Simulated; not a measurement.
Entries from a set of simulations; values are calculated unless marked as measured.

**Cs2SrSi2, from a guessed structure to a relaxed one**

It takes space group I4/mmm (No. 139, tetragonal). The conventional cell has a = 4.800 Å, b = 4.800 Å, c = 15.597 Å, α = 90.00°, β = 90.00°, γ = 90.00°. Cs has 4 Cs at 3.39 Å and 4 Si at 3.67 Å nearest. Nearest to Sr lie 8 Si at 3.58 Å. Nearest to Si lie 1 Si at 2.25 Å and 4 Sr at 3.58 Å and 4 Cs at 3.67 Å. Farther neighbours are not listed.

```xyz
5
Lattice="-2.4000 2.4000 7.7987 2.4000 -2.4000 7.7987 2.4000 2.4000 -7.7987" Properties=species:S:1:pos:R:3 pbc="T T T"
Cs    2.4000    0.0000    3.8994
Cs    0.0000    2.4000    3.8994
Sr    0.0000    0.0000    0.0000
Si    0.0000    0.0000    8.9214
Si    0.0000    0.0000    6.6761
```

* method: DFT, PBEsol, plane-wave PAW, default files, scalar-relativistic, no spin, cell and ions relaxed at zero pressure (and 1 further level or step)
* program: unnamed code
* settings of one run: cutoff 420 eV, 7×7×7 k-mesh, Fermi-Dirac occupations, smearing width 0.05 eV
* cost: 2 runs, 55 s in all on 4 threads of Arm Neoverse V1, shared host (the runs of this entry)
* notes: Bands cross the Fermi level, so it is a metal or semimetal at this level. Spin-orbit coupling is left out, which can matter for elements this heavy.
* space group, relaxed: I4/mmm
* conventional cell: a = 4.800, b = 4.800, c = 15.597 Å; α = 90.0°, β = 90.0°, γ = 90.0°
* volume per atom: 35.94 Å³ (guess 43.73)

Cs2SrSi2 relaxes to I4/mmm with a = 4.800, b = 4.800 and c = 15.597 Å. The guessed volume was 22 % too large.

[Logs are printed without paths, hosts, clocks, repeated set-up lines and the standing remarks that a program may print on its own settings, such as how far it seeks lower states.]

[Hosts, paths, dates, database ids (printed as entryN), source tags and the programs' standing remarks are cut or masked in the printed files.]
